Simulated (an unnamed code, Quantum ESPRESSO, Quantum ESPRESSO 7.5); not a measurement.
# Evanescent states of GaN, zinc blende type, lattice constant set to 4.615 Å

Wanted: the complex band structure of GaN, zinc blende type, lattice constant set to 4.615 Å, as for a tunnel barrier.

Program: Quantum ESPRESSO 7.5. Level of theory: plane-wave DFT, LDA, GBRV ultrasoft pseudopotentials (cross-check by the unnamed code with PAW datasets). Results are calculated unless marked as measured.

Report form: the programs' logs are mostly left out.

## (1) Set-up

It takes space group F-43m (No. 216, cubic). Conventional cell: a = 4.615 Å, b = 4.615 Å, c = 4.615 Å, α = 90.00°, β = 90.00°, γ = 90.00°. Nearest to Ga lie 4 N at 2.00 Å. Nearest to N lie 4 Ga at 2.00 Å. Farther neighbours and most contacts between anions are not listed.

## (2) SCF with pw.x

pwcond needs a cell whose third axis lies along the current and stands perpendicular to the other two.

File scf.in:

```
&control
  prefix = 'scf'
  outdir = './out'
  pseudo_dir = './pseudo'
  calculation = 'scf'
  tprnfor = .true.
/
&system
  ibrav = 0
  nat = 4
  ntyp = 2
  ecutwfc = 40
  ecutrho = 200
  occupations = 'fixed'
  nbnd = 28
/
&electrons
  conv_thr = 1e-09
  mixing_beta = 0.6
  electron_maxstep = 120
/
ATOMIC_SPECIES
  Ga  69.7230  ga_lda_v1.4.uspp.F.UPF
  N   14.0070  n_lda_v1.2.uspp.F.UPF
CELL_PARAMETERS angstrom
  3.26329779517592 0.00000000000000 0.00000000000000
  0.00000000000000 3.26329779517592 0.00000000000000
  0.00000000000000 0.00000000000000 4.61500000000000
ATOMIC_POSITIONS crystal
  Ga  0.000000000000 0.000000000000 0.000000000000
  N   0.500000000000 0.000000000000 0.250000000000
  Ga  0.500000000000 0.500000000000 0.500000000000
  N   0.000000000000 0.500000000000 0.750000000000
K_POINTS automatic
  8 8 6 0 0 0
```

Launch:

```console
OMP_NUM_THREADS=1 mpirun -n 2 pw.x -nk 2 -in scf.in > scf.out
```

Wall time 12 s (2 MPI ranks of AMD EPYC 7B13 (Zen 3), shared host); peak memory 0.2 GiB.

Numbers from this step:

| Quantity | Value |
| --- | --- |
| free energy | -11842.5017 eV |
| valence top, on the run's zero | 9.346 eV |
| conduction bottom, on the run's zero | 10.63 eV |
| gap by band count | 1.282 eV |

The program's own clock; routines nest. Time by routine:

```
     routine  wall time (s)  calls
       PWSCF          11.64      1
   electrons          10.21      1
     c_bands           8.66     10
     cegterg            7.8    300
       h_psi           5.23   1134
    vloc_psi           4.36   1134
        fftw           4.28  55138
    sum_band           1.31     10
    init_run           1.13      1
     cdiaghg           0.71   1104
      calbec           0.63   1554
h_psi:calbec           0.44   1134
     wfcinit           0.43      1
      hinit0           0.43      1
```

The run needed 10 iterations to bring the estimated error under 1e-09 Ry.

## (3) Complex bands with pwcond.x

ikind = 0 solves one period of the crystal for all kz, real and complex, at each energy and k across. ewind and epsproj trim the two-dimensional plane-wave basis; nz1 sets the subslabs.

File cbs.in:

```
&inputcond
  outdir = './out'
  prefixl = 'scf'
  band_file = 'cbs'
  ikind = 0
  ewind = 4.0
  epsproj = 1e-05
  nz1 = 7
  energy0 = 4.93
  denergy = -0.17
/
4
  0.00000000 0.00000000 1.00000000
  0.50000000 0.00000000 1.00000000
  0.50000000 0.50000000 1.00000000
  0.25000000 0.00000000 1.00000000
42
```

Launch:

```console
OMP_NUM_THREADS=1 mpirun -n 2 pwcond.x -in cbs.in > cbs.out
```

Wall time 87 s (2 MPI ranks); peak memory 0.15 GiB.

Read from the output:

- peak of the smallest κ at the zone centre: 0.102 Å⁻¹
- energy of the peak at the zone centre: 0.68 eV
- peak of the smallest κ at (1/2, 0): 0.349 Å⁻¹
- peak of the smallest κ at (1/4, 0): 0.35 Å⁻¹

K across = (0, 0) in the cell's reciprocal vectors; values within 0.0025 1/Å of each other count once, columns are sorted by size at each energy, a dash where no further value was kept. Table of Im kz of the slowest decaying states by energy, zero at the highest filled level of the SCF mesh:

```
energy (eV)  decay 1 (Å⁻¹)  decay 2 (Å⁻¹)  decay 3 (Å⁻¹)
      -2.04           1.01           1.78           1.84
      -1.87          0.989           1.78           1.83
      -1.70          0.968           1.78           1.82
      -1.53          0.947           1.78           1.81
      -1.36          0.927           1.77           1.80
      -1.02          0.886           1.77           1.79
      -0.85          0.866           1.77           1.78
      -0.68          0.846           1.76           1.77
      -0.51          0.826           1.76           1.76
      -0.34          0.806           1.74           1.75
      -0.17          0.786           1.64           1.74
       0.00          0.012          0.018          0.765
       0.17           0.07          0.197          0.744
       0.34          0.091          0.274          0.723
       0.68          0.102          0.375           0.68
       0.85          0.096          0.412          0.658
       1.02          0.082          0.444          0.635
       1.19          0.052          0.472          0.611
       1.36          0.497          0.587           1.31
       1.53          0.519          0.561           1.28
       1.70          0.534          0.539           1.26
       1.87          0.505          0.557           1.23
       2.04          0.475          0.573           1.20
       2.21          0.442          0.587           1.17
       2.55          0.365          0.612           1.12
       2.72          0.319          0.623           1.09
       2.89          0.263          0.632           1.06
       3.06          0.189          0.641           1.03
       3.23          0.034          0.648           1.01
       3.40          0.655          0.978           1.50
       3.57          0.661          0.948           1.49
       3.74          0.666          0.917           1.48
       3.91          0.671          0.886           1.46
       4.25          0.677          0.821           1.44
       4.42          0.109           0.68          0.786
       4.59          0.155          0.681           0.75
       4.76          0.185          0.682          0.712
       4.93          0.207          0.671          0.682
```

K across = (0, 0) in the cell's reciprocal vectors. Re kz of states that move upwards against energy, zero at the highest filled level of the SCF mesh:

```
energy (eV)  channel 1 (Å⁻¹)  channel 2 (Å⁻¹)  channel 3 (Å⁻¹)
      -2.04           -0.431            0.416            0.417
      -1.87           -0.400            0.493            0.493
      -1.53           -0.340            0.625            0.626
      -1.36           -0.675           -0.674           -0.309
      -1.02           -0.556           -0.555           -0.248
      -0.85           -0.496           -0.496           -0.217
      -0.68           -0.434           -0.434           -0.186
      -0.34           -0.295           -0.294           -0.119
      -0.17           -0.205           -0.204          -0.0786
       0.00          -0.0113                -                -
       0.17                -                -                -
       0.34                -                -                -
       0.68                -                -                -
       0.85                -                -                -
       1.02                -                -                -
       1.36           0.0525                -                -
       1.53           0.0982                -                -
       1.87            0.167                -                -
       2.04            0.198                -                -
       2.21            0.229                -                -
       2.55            0.289                -                -
       2.72            0.319                -                -
       3.06            0.380                -                -
       3.23            0.412                -                -
       3.57            0.272            0.480                -
       3.74            0.341            0.518                -
       3.91            0.404            0.560                -
       4.25           -0.667            0.566                -
       4.42                -                -                -
       4.76                -                -                -
       4.93                -                -                -
```

K across = (1/2, 0) in the cell's reciprocal vectors; values within 0.0025 1/Å of each other count once, columns are sorted by size at each energy, a dash where no further value was kept. Im kz of the slowest decaying states against energy, zero at the highest filled level of the SCF mesh:

```
energy (eV)  decay 1 (Å⁻¹)  decay 2 (Å⁻¹)  decay 3 (Å⁻¹)
      -2.04           1.02           1.62              -
      -1.87          0.971           1.59              -
      -1.70          0.918           1.57           2.23
      -1.53          0.854           1.54              -
      -1.36          0.772           1.52              -
      -1.02          0.414          0.426           1.47
      -0.85          0.067          0.341          0.358
      -0.68          0.141          0.603          0.607
      -0.51          0.185          0.708          0.711
      -0.34          0.218          0.772           1.38
      -0.17          0.244          0.817           1.36
       0.00          0.265          0.851              -
       0.17          0.283          0.876              -
       0.34          0.299          0.896           1.29
       0.68          0.322          0.925           1.25
       0.85          0.331          0.936           1.23
       1.02          0.338          0.944           1.20
       1.19          0.343           0.95           1.18
       1.36          0.346          0.955              -
       1.53          0.348          0.959           1.14
       1.70          0.349          0.961           1.12
       1.87          0.347          0.962              -
       2.04          0.344          0.963           1.07
       2.21           0.34          0.962           1.05
       2.55          0.325          0.959           1.01
       2.72          0.314          0.956           0.99
       2.89          0.302          0.953          0.968
       3.06          0.286          0.947           2.16
       3.23          0.267          0.925          0.944
       3.40          0.243          0.903          0.939
       3.57          0.214          0.881          0.933
       3.74          0.176          0.859          0.927
       3.91          0.121          0.837           0.92
       4.25          0.791          0.906           2.13
       4.42          0.768          0.897           2.13
       4.59          0.744          0.889           2.13
       4.76          0.719           0.88           2.12
       4.93          0.694           0.87           2.12
```

K across = (1/2, 1/2) in the cell's reciprocal vectors; values within 0.0025 1/Å of each other count once, columns are sorted by size at each energy, a dash where no further value was kept. Table of Im kz of the slowest decaying states by energy, zero at the highest filled level of the SCF mesh:

```
energy (eV)  decay 1 (Å⁻¹)  decay 2 (Å⁻¹)  decay 3 (Å⁻¹)
      -2.04          0.257          0.282           2.17
      -1.87          0.289          0.322           2.16
      -1.53          0.333           0.38           2.16
      -1.36          0.349          0.402           2.15
      -1.02          0.371          0.438           2.15
      -0.85          0.378          0.452              -
      -0.68          0.384          0.465           2.14
      -0.34          0.391          0.485           2.13
      -0.17          0.392          0.493           2.12
       0.00          0.391            0.5           2.12
       0.17           0.39          0.506           2.12
       0.34          0.387          0.511           2.11
       0.68          0.378          0.518           2.10
       0.85          0.372           0.52           2.10
       1.02          0.365          0.521           2.09
       1.36          0.346          0.522           2.08
       1.53          0.335          0.521           2.08
       1.87          0.309          0.518           2.07
       2.04          0.293          0.515           2.06
       2.21          0.275          0.512           2.06
       2.55           0.23          0.503           2.05
       2.72          0.202          0.498           2.04
       3.06          0.121          0.485           2.03
       3.23          0.021          0.478           2.03
       3.57           0.46           2.02           2.14
       3.74           0.45           2.01           2.11
       3.91          0.439           2.00           2.08
       4.25          0.413           1.99              -
       4.42          0.399           1.99           2.00
       4.76          0.365           1.95           1.97
       4.93          0.345           1.93           1.97
```

K across = (1/4, 0) in the cell's reciprocal vectors; values within 0.0025 1/Å of each other count once, columns are sorted by size at each energy, a dash where no further value was kept. Table of Im kz of the slowest decaying states by energy, zero at the highest filled level of the SCF mesh:

```
energy (eV)  decay 1 (Å⁻¹)  decay 2 (Å⁻¹)  decay 3 (Å⁻¹)
      -2.04          0.116          0.163           1.31
      -1.70          0.171           1.26           1.64
      -1.36          0.152           1.22           1.61
      -1.02           0.07           1.17           1.58
      -0.68           1.12           1.55           1.68
      -0.34          0.128           1.08           1.52
       0.00          0.221          0.266           1.03
       0.34          0.273          0.426          0.986
       0.68          0.308          0.529          0.941
       1.02          0.331          0.608          0.896
       1.36          0.344          0.674          0.851
       1.53          0.348          0.703          0.828
       1.87           0.35          0.758          0.782
       2.21          0.343          0.734          0.811
       2.55          0.325          0.684          0.867
       2.89          0.293          0.632          0.949
       3.23          0.228          0.575           1.01
       3.57          0.231          0.513          0.997
       3.91          0.355           0.44          0.985
       4.25          0.349          0.411          0.972
       4.59          0.208          0.449          0.958
       4.93          0.476          0.941           1.07
```

The program's own clock; routines nest. Time by routine:

```
     routine  wall time (s)  calls
      PWCOND          85.74      1
scatter_forw          51.76    168
      compbs          32.64    168
    compbs_2          31.05    168
        init           0.67      1
       local           0.63      4
       poten           0.18      1
```

## (4) Complex band structure

cbs.w.in, as its differences from the input of step 3:

```diff
@@ -3,5 +3,5 @@
   prefixl = 'scf'
-  band_file = 'cbs'
+  band_file = 'cbs.w'
   ikind = 0
-  ewind = 4.0
+  ewind = 1.0
   epsproj = 1e-05
```

Launch:

```console
OMP_NUM_THREADS=1 mpirun -n 2 pwcond.x -in cbs.w.in > cbs.w.out
```

Wall time 75 s (2 MPI ranks); peak memory 0.15 GiB; 2.5 min of CPU time.

The run finished, but its numbers are not taken as the system's. The fault: channel counts that the second code doesn't bear out, a failure of the reduced basis or of the integration along z.

## (5) Complex bands with pwcond.x, with ewind, epsproj = [0.1, 0.1]

Another try, with an input changed as a hurried user might.

cbs.bad.in, as its differences from the input of step 3:

```diff
@@ -3,6 +3,6 @@
   prefixl = 'scf'
-  band_file = 'cbs'
+  band_file = 'cbs.bad'
   ikind = 0
-  ewind = 4.0
-  epsproj = 1e-05
+  ewind = 0.1
+  epsproj = 0.1
   nz1 = 7
```

Launch:

```console
OMP_NUM_THREADS=1 mpirun -n 2 pwcond.x -in cbs.bad.in > cbs.bad.out
```

Elapsed: 14 s, on 2 MPI ranks; peak memory 0.11 GiB.

The run finished, but its numbers are not taken as the system's. The fault: a window of plane waves far too small, with a loose projection threshold.

Beside the run it was changed from:

```
                                quantity  this run  unchanged run  difference
peak of the smallest κ at (1/2, 0) (Å⁻¹)     0.353          0.349      0.0040
                           wall time (s)        14             87
```

At one or more of the first three k points this run gives no bounded stop band to compare.

The physical values in this table move by up to 1.1 %.

[end of part 1 of 2]

[Logs are printed without paths, hosts, clocks, repeated set-up lines and the standing remarks that a program may print on its own settings, such as how far it seeks lower states.]

[Hosts, paths, dates, database ids (printed as entryN), source tags and the programs' standing remarks are cut or masked in the printed files.]

[Maps of the electrostatic potential energy from the unnamed code leave out the sawtooth potential of an applied field or a dipole correction, so their vacuum need not be flat; planar profiles and work functions include it.]
